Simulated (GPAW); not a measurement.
**A GW run on Sb (buckled honeycomb monolayer) in GPAW, with inputs changed**

What do changed inputs do to GW on Sb (buckled honeycomb monolayer)?

Calculated with GPAW 26.7.0; LDA and many-body steps on it, plane waves.

## Step 1: Set-up

The cell holds 2 atoms: 2 Sb. Cell: a = 3.989 Å, b = 3.989 Å, c = 12.500 Å, α = 90.0°, β = 90.0°, γ = 120.0°. Vacuum lies along c.

Structure file:

```cif
data_structure
_symmetry_space_group_name_H-M 'P 1'
_symmetry_Int_Tables_number 1
_cell_length_a 3.9887
_cell_length_b 3.9887
_cell_length_c 12.5000
_cell_angle_alpha 90.000
_cell_angle_beta 90.000
_cell_angle_gamma 120.000
_cell_volume 172.23
loop_
_atom_site_label
_atom_site_type_symbol
_atom_site_fract_x
_atom_site_fract_y
_atom_site_fract_z
_atom_site_occupancy
Sb1 Sb 0.33333 0.66667 0.43488 1
Sb2 Sb 0.66667 0.33333 0.56512 1
```

The structure was relaxed with LDA. The runs that relaxed it are not among those shown. Spin-orbit coupling is left out unless a step names it.

## Step 2: Base

This step: GPAW 26.7.0; G0W0 on LDA, plane waves, PAW.

G0W0 replaces the xc potential by the self-energy, built once from these orbitals. Only a window of levels is corrected, while the sums run over the empty bands that the input names.

run.py reads:

```python
import json
import numpy as np
from gpaw.mpi import world
from gpaw.response.g0w0 import G0W0

gw = G0W0('full.gpw',
    filename='gw',
    kpts=[0, 3],
    bands=(13, 17),
    ecut=24,
    nbands=45,
    truncation='2D',
    integrate_gamma='sphere',
    q0_correction=True,
    frequencies={'type': 'nonlinear', 'domega0': 0.15, 'omega2': 15.0},
    eta=0.1,
    nblocksmax=True)
gw.calculate()
res = {mode: {k: v for k, v in r.items() if k != 'sigma_eskwn'}
       for mode, r in gw.all_results.items()}

if world.rank == 0:
    with open('result.json', 'w') as f:
        json.dump(res, f, default=lambda x: x.tolist())
```

The run is started by

```
$ mpirun -n 4 gpaw python run.py
```

Numbers of over 12 decimals in the logs are rounded to 6 here.

What it wrote:

```text
Using integrator: PointIntegrator
NonLinearFrequencyDescriptor(from 0.000 to 47.511 eV, 138 points)
Nonperiodic BCs:  [False False  True]
Using integrator: PointIntegrator
NonLinearFrequencyDescriptor(from 0.000 to 47.511 eV, 138 points)
Nonperiodic BCs:  [False False  True]
Applying analytical 2D correction to W:
    Evaluating Gamma point contribution to W on a 19x19x1 grid
  ___  _ _ _
 |   || | | |
 | | || | | |
 |__ ||_____|
 |___|

BZ k-points: Symmetries present (total): 12

  [... matrices ...]
36 k-points: 6 x 6 x 1 Monkhorst-Pack grid + [1/12,1/12,0.000000]
7 k-points in the irreducible part of the Brillouin zone
       k-points in crystal coordinates                weights
   0:     0.00000000    0.00000000    0.00000000          1/36
   1:     0.16666667    0.00000000    0.00000000          6/36
   2:     0.33333333   -0.16666667    0.00000000          6/36
   3:     0.33333333    0.00000000    0.00000000          6/36
   4:     0.33333333    0.33333333    0.00000000          2/36
   5:     0.50000000    0.33333333    0.00000000         12/36
   6:     0.50000000    0.50000000    0.00000000          3/36

Distributing spins, k-points and bands (1 x 2 x 4) over 1 process
Number of blocks: 4

Quasi particle states:
k-points (IBZ indices): [0, 3]
Band range: (13, 17)
  [... matrices ...]
Computational parameters:
Plane wave cut-off: 24 eV
Number of bands: 45
Coulomb cutoff: 2D
Broadening: 0.1 eV

fxc modes: GW
Kernel: RPA
Using full-frequency real axis integration
Summing all q:

Calculating screened Coulomb potential
2D Coulomb truncation
NonLinearFrequencyDescriptor(from 0.000 to 47.511 eV, 138 points)
Removing empty qpoint cache files...

Calculating chi0 body with:
    Ground state adapter containing:
    Number of spins: 1
    Number of kpoints: 36
    Number of irreducible kpoints: 7
    Number of completely occupied states: 15
    Number of partially occupied states: 15
    Occupied states memory: 5.767822265625 M / cpu

    Linear response parametrization:
    q_c: [1.3877787807814457e-17, 1.3877787807814457e-17, 0.0]
    Number of frequency points: 138
    Planewave cutoff: 24.0
    Number of bands: 45
    Number of planewaves: 51
    Broadening (eta): 0.1
    comm.size: 4
    kncomm.size: 1
    blockcomm.size: 4

    Memory estimate of potentially large arrays:
        chi0_wGG: 1.369240 M / cpu
Integrating chi0 body.

Symmetries of q_c:
    Direct symmetries (Uq -> q): 12
    Indirect symmetries (TUq -> q): 0
In total 12 allowed symmetries.

  [... matrices ...]
7 groups of equivalent kpoints. 80.555556% reduction.

Integral kind: spectral function
Integrating chi0 head and wings.

Symmetries of q_c:
    Direct symmetries (Uq -> q): 12
    Indirect symmetries (TUq -> q): 0
In total 12 allowed symmetries.

  [... matrices ...]
7 groups of equivalent kpoints. 80.555556% reduction.

Integral kind: spectral function wings

Calculating chi0 body with:
    Ground state adapter containing:
    Number of spins: 1
    Number of kpoints: 36
    Number of irreducible kpoints: 7
    Number of completely occupied states: 15
    Number of partially occupied states: 15
[... the further q-points ...]

Results:
f:      Occupation numbers
eps:     KS-eigenvalues [eV]
vxc:     KS vxc [eV]
exx:     Exact exchange [eV]
sigma:   Self-energies [eV]
dsigma:  Self-energy derivatives
Z:       Renormalization factors
qp:      QP-energies [eV]

k-point 0 (0): (0.000, 0.000, 0.000)                GW
band       f     eps     vxc     exx   sigma  dsigma       Z      qp
                                                                   GW
  13   1.000  -1.054 -14.476 -15.077   1.317  -0.335   0.749  -0.518
  14   1.000  -1.054 -14.476 -15.077   1.317  -0.335   0.749  -0.518
  15   0.000   0.656 -13.403  -9.175  -2.151  -0.323   0.756   2.225
  16   0.000   1.810 -13.630  -9.221  -2.302  -0.391   0.719   3.324

k-point 1 (3): (0.333, 0.000, 0.000)                GW
band       f     eps     vxc     exx   sigma  dsigma       Z      qp
                                                                   GW
  13   1.000  -2.480 -13.602 -14.910   1.756  -0.377   0.726  -2.155
  14   1.000  -2.079 -12.713 -13.989   1.572  -0.382   0.723  -1.865
  15   0.000   0.016 -11.193  -7.720  -1.960  -0.336   0.749   1.149
  16   0.000   1.911 -11.090  -6.845  -2.607  -0.378   0.726   3.099
```

It took 20 s on 4 MPI ranks of Arm Neoverse V1, shared host; peak memory 1 GiB.

This step gave:

```
G0W0 gap on the points computed              : 1.667 eV
least direct G0W0 gap on the computed points : 2.743 eV
Z at the valence top                         : 0.7489
Z at the conduction bottom                   : 0.7485
starting gap on the mesh                     : 1.070 eV
k of the valence top                         : 0, 0, 0
k of the conduction bottom                   : 0.3333, 0, 0
```

The gap on the mesh goes from 1.07 eV to 1.67 eV, a correction of +0.60 eV.

## Step 3: Bands and relbands together

run.py: that of step 2 with these lines changed.

```diff
@@ -9,4 +9,4 @@
     bands=(13, 17),
-    ecut=24,
-    nbands=45,
+    ecut=32,
+    nbands=70,
     truncation='2D',
@@ -16,3 +16,4 @@
     eta=0.1,
-    nblocksmax=True)
+    nblocksmax=True,
+    relbands=(-1, 1))
 gw.calculate()
```

The run is started by

```
$ mpirun -n 4 gpaw python run.py
```

What it wrote:

```text
Using integrator: PointIntegrator
NonLinearFrequencyDescriptor(from 0.000 to 56.379 eV, 148 points)
Nonperiodic BCs:  [False False  True]
Using integrator: PointIntegrator
NonLinearFrequencyDescriptor(from 0.000 to 56.379 eV, 148 points)
Nonperiodic BCs:  [False False  True]

--- the script ended with ---
ValueError: Use bands or relbands!
```

It took 12 s on 4 MPI ranks; peak memory 0.67 GiB.

The run stopped with an error after 12 s.

The program's words: ValueError: Use bands or relbands!

The fault put into this input: bands and relbands together.

## Step 4: Side by side

Times are wall times on 4 MPI ranks of Arm Neoverse V1, shared host, good to a factor of about two.

```
 run   mesh  bands  screening cutoff (eV)  DFT gap (eV)  gap on the mesh (eV)  direct (eV)  time
base  6×6×1     45                     24         1.070                 1.667        2.743  20 s
```

## Step 5: Results

| Quantity | Value |
| --- | --- |
| base | 1.667 eV |
| known limits | not at the basis limit; no spin-orbit coupling |

What this shows: Bands and cutoff are finite, so the gap is not at the basis limit. The miss can reach some tenths of an eV and take either sign; the mesh is an error of its own. These stock PAW sets were not made for GW. In the G0W0 run levels were corrected at 2 k points alone, so a gap called «on the mesh» is the least over those, and an edge elsewhere would be missed. Mesh or cutoff lie under what a gap needs, so these runs test behaviour and cost; their gaps are not to be quoted. The many-body steps are scalar-relativistic: spin-orbit coupling is not in them.

[Paths, hosts, dates, memory and timing lines, banners, echoed tables and standing remarks are left out of the program output.]

[Logs are printed without paths, hosts, clocks, repeated set-up lines and the standing remarks that a program may print on its own settings, such as how far it seeks lower states.]

[Runs of the session that timed out or met a known fault of the program may be left out.]

[Hosts, paths, dates, database ids (printed as entryN), source tags and the programs' standing remarks are cut or masked in the printed files.]
